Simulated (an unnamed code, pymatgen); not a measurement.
## An unknown phase: cell and symmetry from its lines

The list is the powder pattern of one crystalline phase, taken with Cu Kα1 X-rays, λ = 1.54056 Å. Its formula is HRu2C.

Calculated pattern (pymatgen): kinematic powder X-ray diffraction, neutral independent atoms without anomalous dispersion, Lorentz-polarisation factor of an unpolarised beam without monochromator, no thermal factor. In this Laue class inequivalent planes fall at the same angle; a line is named by one strong member, which may differ between radiations. Listed are lines of intensity 1 or more between 10° and 90°.

```csv
2θ (°),d (Å),I
20.265,4.3784,3.5
35.847,2.5030,100.0
41.202,2.1892,21.9
43.277,2.0889,72.1
59.050,1.5631,28.1
59.929,1.5422,1.6
66.553,1.4039,18.2
71.042,1.3258,13.4
74.533,1.2721,22.6
75.975,1.2515,12.8
81.356,1.1818,8.4
89.451,1.0946,2.6
89.664,1.0925,1.1
```

**Task.** Index the lines, give the cell and say what the absences tell of the space group.

A cell with hexagonal axes accounts for every line: 1/d² = 4(h² + hk + k²)/(3a²) + l²/c². Least squares over the listed lines gives 4/(3a²) = 0.136436 and 1/c² = 0.005796 Å⁻².

```
2θ (°)  1/d² obs     hkl  1/d² calc
20.265   0.05216     003    0.05216
35.847   0.15962     012    0.15962
41.202   0.20866     006    0.20866
43.277   0.22917     104    0.22917
59.050   0.40931     110    0.40931
59.929   0.42045     107    0.42044
66.553   0.50739     018    0.50738
71.042   0.56893     202    0.56893
74.533   0.61797     116    0.61797
75.975   0.63848     024    0.63848
81.356   0.71605  1 0 10    0.71604
89.451   0.83463  0 0 12    0.83463
89.664   0.83776  0 1 11    0.83776
```

Cell: a = 3.1261 Å, c = 13.1351 Å; volume 111.2 Å³.

All indices obey -h+k+l=3n, so the lattice is rhombohedrally centred (R). The space group sets no further condition on zones or rows. Absences alone leave R3, R-3, R32, R3m and R-3m; intensities must choose among them.

In the model, 3 formula units of HRu2C fill the cell, 9.3 Å³ a site, density 9.64 g/cm³.

The pattern was computed from this structure, HRu2C, R-3m (no. 166):

```csv
site,atom,x,y,z
6c,Ru,1/3,2/3,0.9116
3b,C,2/3,1/3,5/6
3a,H,0,0,0
```

The structure is made up (other elements in a known structure type) and was relaxed with DFT (PBE) in that symmetry; it need not be stable.

Run times and hardware (HRu2C), all on 4 threads of Arm Neoverse V1, shared host:

| program | run | level | atoms | k-mesh | cutoff | wall time |
| --- | --- | --- | --- | --- | --- | --- |
| pymatgen | X-ray powder pattern | – | – | – | – | 1.6 s |
| unnamed code | cell relaxation | PBE | 4 | 11×11×11 | 420 eV | 16 s |

[Logs are printed without paths, hosts, clocks, repeated set-up lines and the standing remarks that a program may print on its own settings, such as how far it seeks lower states.]

[A formula made up here can match a known compound.]
